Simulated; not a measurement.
# Si(111) with OH on 75 % of the top atoms and H on the rest: bands and core levels, part 2 of 4

What would XPS and angle-resolved spectra of Si(111) with OH on 75 % of the top atoms and H on the rest look like?

DFT, PBE, plane-wave PAW, scalar-relativistic; PAW set soft_1.

So far, gap on the k-mesh (eV): step 2 (relaxing the atoms) 0.997.

## Step 3: Layer-resolved bands, DOS and potential

This is the main run. States are solved along the surface zone's path and weighed by where they lie along the normal, since photoemission sees the top layers. The cell holds 4 small cells, so the bands are unfolded.

Input file input.yaml:

```yaml
crystal:
  lattice:
    - [7.6791796437, 0.0, 0.0]
    - [3.8395898218, 6.6503646517, 0.0]
    - [0.0, 0.0, 24.6337769138]
  atoms:
    - { symbol: H, position: [0.0359120845, 0.0489214196, 0.7202822353] }
    - { symbol: H, position: [0.6017238216, 0.0121013554, 0.7170066786] }
    - { symbol: H, position: [0.0282300114, 0.5815972152, 0.7179789632] }
    - { symbol: O, position: [-0.0217114538, -0.0176088873, 0.6994655703] }
    - { symbol: O, position: [0.4986662214, -0.0070687378, 0.6998060234] }
    - { symbol: O, position: [-0.0085894418, 0.4927662939, 0.6995526381] }
    - { symbol: H, position: [0.4983038408, 0.4969641652, 0.6919350048] }
    - { symbol: Si, position: [-0.0044857692, -0.0037942974, 0.631146895] }
    - { symbol: Si, position: [0.5002828181, -0.0014672887, 0.6315478775] }
    - { symbol: Si, position: [-0.0007463171, 0.4978929579, 0.6313175179] }
    - { symbol: Si, position: [0.4986722252, 0.498817903, 0.6308962764] }
    - { symbol: Si, position: [0.8326417266, 0.3310761662, 0.5999889308] }
    - { symbol: Si, position: [0.3327187149, 0.3318158692, 0.5991891637] }
    - { symbol: Si, position: [0.8315232049, 0.8298093405, 0.598128697] }
    - { symbol: Si, position: [0.3312672738, 0.8333560822, 0.6005127501] }
    - { symbol: Si, position: [0.8339904847, 0.3328834956, 0.5038160172] }
    - { symbol: Si, position: [0.3333024643, 0.3331805124, 0.5033535872] }
    - { symbol: Si, position: [0.8335454071, 0.8329327869, 0.5025075571] }
    - { symbol: Si, position: [0.3327946817, 0.8343173369, 0.5041330137] }
    - { symbol: Si, position: [0.1667221348, 0.1666917551, 0.4710875655] }
    - { symbol: Si, position: [0.6666414864, 0.1671430306, 0.471002371] }
    - { symbol: Si, position: [0.1676274964, 0.6665647678, 0.4710317668] }
    - { symbol: Si, position: [0.6659953925, 0.6663009769, 0.4711394831] }
    - { symbol: Si, position: [0.166666667, 0.166666667, 0.375247085] }
    - { symbol: Si, position: [0.666666667, 0.166666667, 0.375247085] }
    - { symbol: Si, position: [0.166666667, 0.666666667, 0.375247085] }
    - { symbol: Si, position: [0.666666667, 0.666666667, 0.375247085] }
    - { symbol: Si, position: [0.0, 0.0, 0.343430893] }
    - { symbol: Si, position: [0.5, 0.0, 0.343430893] }
    - { symbol: Si, position: [0.0, 0.5, 0.343430893] }
    - { symbol: Si, position: [0.5, 0.5, 0.343430893] }
    - { symbol: H, position: [0.0, 0.0, 0.284162677] }
    - { symbol: H, position: [0.5, 0.0, 0.284162677] }
    - { symbol: H, position: [0.0, 0.5, 0.284162677] }
    - { symbol: H, position: [0.5, 0.5, 0.284162677] }
kpoints:
  mp_grid: { grid: [3, 3, 1] }
scf:
  occupations: { method: fermi_dirac, width: 0.02 }
  n_extra_bands: 36
hamiltonian:
  xc: pbe
  pseudopotentials: { kind: paw, paw: { folder: soft_1 } }
output:
  forces: true
  write_potential: true
  volumetric_format: []
  dos:
    projected:
      site_lists:
        adsorbate: [3, 0, 4, 1, 5, 2, 6]
        layer_1: [7, 8, 9, 10]
        layer_2: [11, 12, 13, 14]
        layer_3: [15, 16, 17, 18]
        middle: [19, 20, 21, 22]
        other_layers: [23, 24, 25, 26, 27, 28, 29, 30, 31, 32, 33, 34]
    de: 0.05
    e_range: [-30, 12]
    method: { smearing: { sigma: 0.12, scheme: gaussian } }
  eigenstates:
    kpoints:
      - [0.33333333, -0.33333333, 0.0]
      - [0.25, -0.375, 0.0]
      - [0.16666667, -0.41666667, 0.0]
      - [0.08333333, -0.45833333, 0.0]
      - [0.0, 0.5, 0.0]
      - [-0.08333333, 0.45833333, 0.0]
      # [... 29 more points ...]
      - [0.25, 0.5, 0.0]
      - [0.29166667, -0.41666667, 0.0]
    e_range: [-8.0, 6.0]
    unfold:
      supercell_matrix: [[2, 0, 0], [0, 2, 0], [0, 0, 1]]
      layers:
        axis: 3
        edges: [0.121784, 0.38618, 0.397854, 0.606591, 0.615913, 0.882658]
efield:
  axis: 3
  dipole_correction: true
```

Run with:

```
dft run input.yaml --threads 4 --pin off --max-ram 11264MiB --backend cpu --events-out ev --progress --plain --runs-dir out
```

Numbers of over 12 decimals in the logs are rounded to 6 here.

Output:

```text
[...]
Crystal: 35 atoms, lattice volume = 1258.031 Å³
Basis set: ecut = 420 eV, 24545 PW (Γ), exchange–correlation on 108×108×360 points (8 copies of the dense FFT grid, shifted against one another)
Bands: 97, of which v1, the nominal top of the filled ones, is band 61 counted from 1 (60 counted from 0)
Symmetry: 1 space group operations
[...]
k-points: 5 of 9 (time reversal used)
[...]
SCF iter   1: F=—  HF=-17097.987189 eV  |F-HF|=—  |Δ(HF+E_count)|=         —  Δρ=5.09e-2  dr2=3.08e1  ethr=3.10e-3  p=0.000 e·Å  D=2.53e-9 V/Å  ΔV_dip=-0.00 eV  dr2_dipole=3.01e-2  V_vac-E_F(+/−)=6.26/6.26 eV  ⟨swp⟩=9.2  Hψ=3015  notcnv=0  defer=69
[...]
SCF iter  11: F=-17089.397631 eV  HF=-17089.397631 eV  |F-HF|=5.84e-8  |Δ(HF+E_count)|=   1.86e-7  Δρ=2.86e-6  dr2=8.53e-8  ethr=8.20e-11  p=0.035 e·Å  D=4.99e-3 V/Å  ΔV_dip=-0.12 eV  dr2_dipole=2.02e-11  V_vac-E_F(+/−)=3.94/4.06 eV  ⟨swp⟩=26.6  Hψ=5815  notcnv=0
SCF 1 converged in 11 iterations: F = -17089.397631 eV  dr2 = 8.53e-8
[...]
NSCF: frozen V_eff on 37 k-points
efield: sawtooth ramp at fractional position 0.9522 (kept from the solve that this one continues, or follows in the run), width 0.1000; the density the first Hamiltonian is built on has a dipole p = 0.035 e·Å; the dipole correction subtracts the counter field D = 4.99e-3 V/Å, which shifts the + side's vacuum level by -0.12 eV against the − side's; the planar-averaged density in the ramp window peaks in size at 3.0e-6 e/Å³
[...]
SCF converged after 11 iterations
Free energy (F): -17089.397631 eV
[...]
Internal energy: -17089.397631 eV  (E = F + TS)
E sigma→0 (E₀):  -17089.397631 eV
Fermi energy:    0.391738 eV
Dipole field:    D = 0.004992 V/Å  (p = 0.034706 e·Å, saw-weighted, corrected)
Work function:   Φ+ = 3.9409 eV   Φ− = 4.0639 eV
[...]
--- Forces (eV/Å), atoms counted from 1 ---
  atom   1  H      0.00137707    -0.00066239     0.00079050
  atom   2  H      0.00617810     0.00141112     0.00532978
  atom   3  H     -0.01095618    -0.00825615    -0.01190569
  atom   4  O      0.00048004     0.00335127     0.00089686
  atom   5  O     -0.00691485    -0.00294616     0.00602659
  atom   6  O      0.00969994     0.00579881     0.01621438
  atom   7  H     -0.00117911    -0.00030388     0.00155895
  atom   8  Si    -0.00247122    -0.00641255    -0.00027263
  atom   9  Si     0.00045893     0.00273678    -0.01288379
  atom  10  Si     0.00182966     0.00752578    -0.00526435
  atom  11  Si     0.00142019    -0.00078336    -0.00025253
  atom  12  Si     0.00084059     0.00060738     0.00567234
  atom  13  Si    -0.00127052    -0.00288154    -0.00100017
  atom  14  Si    -0.00040769    -0.00131658     0.00093297
  atom  15  Si     0.00079545     0.00301919    -0.00658708
  atom  16  Si     0.00082879    -0.00147078    -0.00188019
  atom  17  Si    -0.00060697     0.00067973     0.00158302
  atom  18  Si    -0.00196660     0.00185003    -0.00363095
  atom  19  Si     0.00150590    -0.00005529     0.00496471
  atom  20  Si     0.00069993     0.00019857    -0.00106505
  atom  21  Si    -0.00056880    -0.00110698     0.00030720
  atom  22  Si    -0.00038709    -0.00036027     0.00024956
  atom  23  Si     0.00015868     0.00118854    -0.00010050
  atom  24  Si    -0.01205717    -0.01137244    -0.06957437
  atom  25  Si     0.01441170     0.01416934    -0.08957948
  atom  26  Si     0.02980856     0.00699399    -0.08380664
  atom  27  Si    -0.03251547    -0.01214534    -0.06503495
  atom  28  Si    -0.00313924    -0.00141042     0.84184035
  atom  29  Si     0.00230293     0.00098091     0.85947978
  atom  30  Si     0.00135696     0.00011957     0.86670834
  atom  31  Si    -0.00028733     0.00109815     0.82753826
  atom  32  H     -0.00006168    -0.00013014    -0.77286226
  atom  33  H      0.00092590    -0.00079567    -0.77060689
  atom  34  H      0.00004536     0.00205274    -0.76983267
  atom  35  H     -0.00032642    -0.00136557    -0.77399396
  max |Σ_I F_I| component: 4.05e-5 eV/Å
--- Band table (eV; the first three rows and the last of 5) ---
  k-point 0: bands = [... 57 lower, -0.5939, -0.5437, -0.1589, -0.0986, 0.8983, 0.9022, 0.9109, 1.3596, ... 32 higher]
  k-point 1: bands = [... 57 lower, -1.4812, -1.1575, -1.0611, -0.5395, 1.0338, 1.6231, 1.6933, 1.7852, ... 32 higher]
  k-point 2: bands = [... 57 lower, -1.4910, -1.1506, -1.0578, -0.5355, 1.0331, 1.6204, 1.7039, 1.7882, ... 32 higher]
  k-point 4: bands = [... 57 lower, -1.7902, -1.4700, -1.4342, -1.3257, 1.9631, 2.0091, 2.1520, 2.4638, ... 32 higher]
```

Elapsed: 4.3 min, on 4 threads of Intel Xeon at 2.70GHz, shared host; peak memory 4.7 GiB.

In the SCF lines HF is the Harris–Foulkes energy and dr2 the Hartree energy of the density residual, in eV; the loop may stop once dr2 is under the threshold and the program's other checks hold. Hψ counts applications of the Hamiltonian.

This step gave:

```yaml
fermi_energy: 0.3917 eV
zero_of_energy: valence-band maximum
share_of_occupied_states_in_no_projected_shell: 0.0118 of the occupied states in the window
```

A(k,E), total over k along the path and E. Zero: valence-band maximum.

Ten even steps from '0' (0.0 eV⁻¹) to '9' (8.1 eV⁻¹), each cell a mean:
```
222455654432112573333210001332
111246554365346754222333223211
000212345678986411211111133100
221112234444443432220111124322
233332211133234322223211221122
000000000012321122222444421110
000000000000000000121222200000
000000000000000000000000000000
000000000001321000000000000000
000000000134444211000000000000
000000012344444322111100000000
000112244443224443332222210000
221002322320001222222333333222
122343223100000122212223332211
333332231000000012111111122333
223322321222222221222211113322
443332221111111112222334433344
211101100011111100120000000012
000121110000000001111000000000
001111000000000000011100000000
322111111122111111111122232333
221110000000000000001122222222
```
Columns: k along the path (Å⁻¹) from 0 to 2.58; rows upwards: E (eV) from -7.21 to 4.71.

A(k,E), top over k along the path and E. Zero: valence-band maximum.

Ten even steps from '0' (0.01 eV⁻¹) to '9' (1.61 eV⁻¹), each cell a mean:
```
222446874431112575653100001332
112234467787569864222222223321
000112334689997311211111123100
111011122223332333221111123221
222222222221112222223211221011
000000011133333322112344321110
000000000000110000111111100000
000000000000000000000000000000
000000000002431000000000000000
000000000234344221000000000000
000000023232113322222210000000
001222333322112332332222321000
321013211210000121111223223223
123442123100000122321111122211
333223331111111112221111112333
222333345766667753345543333332
766676554334443347755688887767
445323322233333321231111122245
112233432110001123322100000111
012211000000000000022210010110
322111100011110011111233443333
432100000000000000001123333334
```
Columns: k along the path (Å⁻¹) from 0 to 2.58; rows upwards: E (eV) from -7.21 to 4.71.

A(k,E), middle over k along the path and E. Zero: valence-band maximum.

Ten even steps from '0' (0.01 eV⁻¹) to '9' (3.39 eV⁻¹), each cell a mean:
```
222655642321012471223211001332
111257664254225555323343323211
001222445778987511211111243200
332122345655554433331112126533
344543222244345422224322331133
110000000012331123212444442211
000000000000000001332333300000
000000000000000000000000000000
000000000002431000000000000000
000000000244344321000000000000
000000023345765312222110000000
000222245555335664332222310000
421113332430001223333334333334
123343324200000232212444433221
333343331000000012111111233433
111212211111111111111110012211
333221121000000002211112222233
211002200000000000120000000012
000121100000000000011000000000
001210000000000000001100000000
332101111111111111111123333333
322110000000000000001122222223
```
Columns: k along the path (Å⁻¹) from 0 to 2.58; rows upwards: E (eV) from -7.21 to 4.71.

A(k,E), bottom over k along the path and E. Zero: valence-band maximum.

Ten even steps from '_' (0.01 eV⁻¹) to '@' (2.52 eV⁻¹), each cell a mean:
```
::::::--++**++++++++::::..::::++%%--------::..______..----::
....::::--======--::##++::--####++==::..::::----::::----....
______......--==++++++##@@%%++--....::....____....----..____
::::..__....::--======----------::::....____......::--::::::
..::::::......____..----::------::......::......::::____....
______________________..::..____..::::::::======--......____
____________________________________..............__________
____________________________________________________________
______________________..::..________________________________
____________________--==**++==::..__________________________
________________::======----==--::::......__________________
________......====--==::..::--==----====::::......__________
....______..--::::--..________::::......::--------::........
__......------..--..__________..::....__......::::--::....__
::------==::::--..________________::....________....::----::
--======::----..__..................::--............--====--
==----::::..__..__________________......::----====--------==
________________________....__________..____________________
__________....______________________________________________
______....____________________________....__________________
..::::....::::....::::::::::::..::::::::....................
..........______________________________....................
```
Columns: k along the path (Å⁻¹) from 0 to 2.58; rows upwards: E (eV) from -7.21 to 4.71.

Peaks of A(k,E) at the labelled points: for each region the eleven nearest the zero at most, each over 6 % of that point's highest, less those above the energy where the solved bands run out; weight and spread sum the levels within three half widths or 0.3 eV, so near peaks share levels. Peaks of the spectral function, the first 40 of 132 rows:

```csv
point,weight on,E (eV),A (1/eV),weight near the peak,rms spread of levels (eV)
K,total,-3.63,1.732,1.09,0.118
K,total,-3.37,6.273,1.768,0.12
K,total,-3.25,5.097,1.662,0.091
K,total,-3.07,1.381,1.735,0.137
K,total,-2.77,0.733,0.236,0.227
K,total,-2.33,6.38,1.667,0.089
K,total,-2.19,4.671,1.6,0.08
K,total,-1.89,2.049,0.957,0.154
K,total,2.07,5.46,0.967,0.023
K,total,2.57,8.482,1.991,0.075
K,total,2.73,4.913,1.991,0.075
K,top,-3.63,0.527,0.159,0.15
K,top,-3.25,1.553,0.378,0.1
K,top,-3.05,0.559,0.35,0.162
K,top,-2.77,0.332,0.106,0.2
K,top,-2.33,0.793,0.292,0.102
K,top,-2.19,1.106,0.277,0.087
K,top,-1.89,0.807,0.306,0.164
K,top,2.07,0.93,0.168,0.029
K,top,2.57,1.064,0.26,0.077
K,top,2.73,0.688,0.26,0.077
K,top,3.49,0.174,0.036,0.135
K,middle,-3.95,0.861,0.42,0.089
K,middle,-3.61,0.642,0.453,0.107
K,middle,-3.37,2.594,0.731,0.116
K,middle,-3.25,2.149,0.689,0.089
K,middle,-3.07,0.544,0.712,0.127
K,middle,-2.33,3.818,1.017,0.088
K,middle,-2.19,2.93,0.973,0.077
K,middle,-1.89,1.031,0.553,0.144
K,middle,2.07,3.782,0.671,0.022
K,middle,2.57,4.579,1.076,0.075
K,middle,2.73,2.667,1.076,0.075
K,bottom,-4.39,0.702,0.517,0.135
K,bottom,-4.13,2.922,1.038,0.133
K,bottom,-3.95,3.211,0.942,0.094
K,bottom,-3.63,0.434,0.433,0.091
K,bottom,-3.37,2.612,0.539,0.089
K,bottom,-2.33,1.479,0.294,0.071
K,bottom,2.07,0.652,0.112,0.023
```

The DOS has structure finer than the step of the table below, so its rows give means over 1 eV, whole bins alone (the curve runs from -22.6 to 4.52 eV). Peaks (eV: height): total -4.1: 24.5, -2.9: 25.5, -1.7: 25.3, 4.2: 40.7; Si 3p -2.9: 20.6, -2.3: 20.7, -1.7: 21.7, 4.2: 20.8; Si 3s -10.7: 8.10, -9.9: 7.66, -9.7: 7.72, -9.3: 8.90; O 2p -9.3: 2.79, -8.0: 4.46, -5.1: 3.60, -4.4: 6.90; H 1s -20.6: 2.31, -6.4: 1.68, -4.1: 2.99, 4.1: 2.05.

The DOS by E, zero at the valence-band maximum; means over each step; values in states/eV/cell:

| E (eV) | total | Si 3p | Si 3s | O 2p | H 1s | O 2s |
| --- | --- | --- | --- | --- | --- | --- |
| -22 | 0 | 0 | 0 | 0 | 0 | 0 |
| -21 | 4.32 | 0.287 | 0.190 | 0.104 | 0.571 | 3.13 |
| -20 | 1.68 | 0.112 | 0.0748 | 0.0412 | 0.221 | 1.21 |
| -19 | 0 | 0 | 0 | 0 | 0 | 0 |
| -18 | 0 | 0 | 0 | 0 | 0 | 0 |
| -17 | 0 | 0 | 0 | 0 | 0 | 0 |
| -16 | 0 | 0 | 0 | 0 | 0 | 0 |
| -15 | 0 | 0 | 0 | 0 | 0 | 0 |
| -14 | 0 | 0 | 0 | 0 | 0 | 0 |
| -13 | 0 | 0 | 0 | 0 | 0 | 0 |
| -12 | 0.288 | 0.0211 | 0.256 | 0.00264 | 0.00457 | 2.6e-4 |
| -11 | 4.49 | 0.817 | 3.40 | 0.116 | 0.102 | 0.00665 |
| -10 | 8.33 | 1.84 | 5.43 | 0.689 | 0.291 | 0.00746 |
| -9 | 10.5 | 2.35 | 5.90 | 1.48 | 0.641 | 0.00734 |
| -8 | 6.46 | 1.70 | 2.68 | 1.38 | 0.564 | 0.0676 |
| -7 | 7.86 | 3.37 | 3.40 | 0.444 | 0.487 | 0.0703 |
| -6 | 9.25 | 4.18 | 3.22 | 0.843 | 0.737 | 0.150 |
| -5 | 7.08 | 2.86 | 1.19 | 2.34 | 0.444 | 0.163 |
| -4 | 18.2 | 10.0 | 1.27 | 5.12 | 1.55 | 0.0669 |
| -3 | 15.4 | 12.3 | 0.804 | 1.33 | 0.696 | 0.0232 |
| -2 | 18.9 | 16.5 | 0.745 | 0.955 | 0.382 | 0.0277 |
| -1 | 7.56 | 6.83 | 0.0984 | 0.309 | 0.179 | 0.00962 |
| 0 | 1.74 | 1.64 | 0.00130 | 0.0477 | 0.00140 | 0.00126 |
| 1 | 2.30 | 1.29 | 0.592 | 0.0195 | 0.0399 | 0.0151 |
| 2 | 12.6 | 6.95 | 2.96 | 0.183 | 0.389 | 0.141 |
| 3 | 20.0 | 11.6 | 3.14 | 0.180 | 0.882 | 0.151 |
| 4 | 25.8 | 13.6 | 2.77 | 0.185 | 1.23 | 0.126 |

Simulated valence spectra by photon energy, shown to 13 eV, since a deeper line would dwarf them at some energies; the 100 % can be that line's tail at the edge; this run's widths, added to any smearing of the DOS itself: Gaussian 0.45 eV, Lorentzian 0.05 eV. Intensity against binding energy, zero at the valence-band maximum; values in % of the maximum within 13 eV:

| binding energy (eV) | 21.2 eV | 40.8 eV | 1486.7 eV | 8047.8 eV |
| --- | --- | --- | --- | --- |
| -1.0 | 0.117 | 0.113 | 0.145 | 0.0743 |
| -0.5 | 0.216 | 0.213 | 0.299 | 0.112 |
| 0.0 | 1.34 | 1.37 | 2.28 | 0.466 |
| 0.5 | 3.51 | 3.55 | 6.04 | 1.15 |
| 1.0 | 9.08 | 8.65 | 12.9 | 3.01 |
| 1.5 | 24.1 | 21.5 | 30.8 | 11.0 |
| 2.0 | 23.7 | 22.5 | 35.1 | 14.5 |
| 2.5 | 23.4 | 21.5 | 31.4 | 13.7 |
| 3.0 | 37.1 | 33.6 | 35.9 | 16.7 |
| 3.5 | 49.5 | 47.6 | 31.5 | 17.0 |
| 4.0 | 97.6 | 96.1 | 42.4 | 23.0 |
| 4.5 | 78.8 | 82.9 | 34.2 | 19.0 |
| 5.0 | 41.3 | 43.9 | 30.2 | 21.8 |
| 5.5 | 23.2 | 23.4 | 31.2 | 25.7 |
| 6.0 | 20.1 | 18.5 | 48.9 | 43.4 |
| 6.5 | 23.8 | 20.0 | 74.6 | 68.8 |
| 7.0 | 16.8 | 14.9 | 53.3 | 49.8 |
| 7.5 | 11.4 | 10.3 | 24.5 | 23.1 |
| 8.0 | 45.4 | 43.7 | 60.4 | 55.8 |
| 8.5 | 21.8 | 20.4 | 51.2 | 50.8 |
| 9.0 | 28.9 | 27.3 | 69.5 | 69.3 |
| 9.5 | 34.7 | 34.4 | 99.7 | 99.6 |
| 10.0 | 19.0 | 19.1 | 75.6 | 75.9 |
| 10.5 | 8.50 | 8.76 | 60.0 | 61.0 |
| 11.0 | 3.67 | 4.40 | 35.0 | 35.9 |
| 11.5 | - | 2.15 | 24.2 | 25.2 |
| 12.0 | - | 0.299 | 2.55 | 2.64 |
| 12.5 | - | 0.110 | 0.445 | 0.436 |

(Part 2 of 4 ends here.)

[Logs are printed without paths, hosts, clocks, repeated set-up lines and the standing remarks that a program may print on its own settings, such as how far it seeks lower states.]

[Hosts, paths, dates, database ids (printed as entryN), source tags and the programs' standing remarks are cut or masked in the printed files.]

[Maps of the electrostatic potential energy from the program leave out the sawtooth potential of an applied field or a dipole correction, so their vacuum need not be flat; work functions include it.]
